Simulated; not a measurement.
Computed results, one entry a study.

```xyz
11
Lattice="2.772 0.000 0.000 -1.386 6.041 0.000 0.000 0.000 25.993" Properties=species:S:1:pos:R:3 subject="Simulated STM of Pt(331)" method="plane-wave DFT, r2SCAN, built-in PAW; Tersoff-Hamann images (and 3 further levels or steps)" program="unnamed code" settings_of_one_run="cutoff 500 eV, 22×10×1 k-mesh, Fermi-Dirac occupations, smearing width 0.05 eV, surface Pt(331), biases (-0.3, -1, -2, 0.3, 1, 2) V, heights (3.5) Å, PAW set soft 2" cost="6 runs, 43 min in all on 4 threads of Arm Neoverse V1, shared host (the runs of this entry)" notes="The program’s warnings: xc potential rough in thin density. The in-plane cell was held at the value typed in, not relaxed. Spin-orbit coupling is left out, which matters for the bands of elements this heavy." work_function="5.37 eV" filled_states_sample_bias_minus_0p3_v_setpoint_the_mean_density_at_3p5_a="corrugation 0.91 Å, highest over Pt" filled_states_sample_bias_minus_1_v_setpoint_the_mean_density_at_3p5_a="corrugation 0.75 Å, highest over Pt" filled_states_sample_bias_minus_2_v_setpoint_the_mean_density_at_3p5_a="corrugation 0.71 Å, highest over Pt" empty_states_sample_bias_plus_0p3_v_setpoint_the_mean_density_at_3p5_a="corrugation 0.73 Å, highest over Pt" empty_states_sample_bias_plus_1_v_setpoint_the_mean_density_at_3p5_a="corrugation 0.65 Å, highest over Pt" empty_states_sample_bias_plus_2_v_setpoint_the_mean_density_at_3p5_a="corrugation 0.72 Å, highest over Pt"
Pt    0.000    0.636    8.500
Pt    1.386    2.862    9.399
Pt    0.000    5.087   10.299
Pt    0.001    1.264   11.248
Pt    1.385    3.529   12.145
Pt   -0.001    5.779   13.055
Pt    0.000    1.917   13.981
Pt    1.385    4.196   14.790
Pt    1.385    0.407   15.916
Pt    0.000    2.530   16.728
Pt    1.386    4.683   17.416
```

[Logs are printed without paths, hosts, clocks, repeated set-up lines and the standing remarks that a program may print on its own settings, such as how far it seeks lower states.]

[Hosts, paths, dates, database ids (printed as entryN), source tags and the programs' standing remarks are cut or masked in the printed files.]
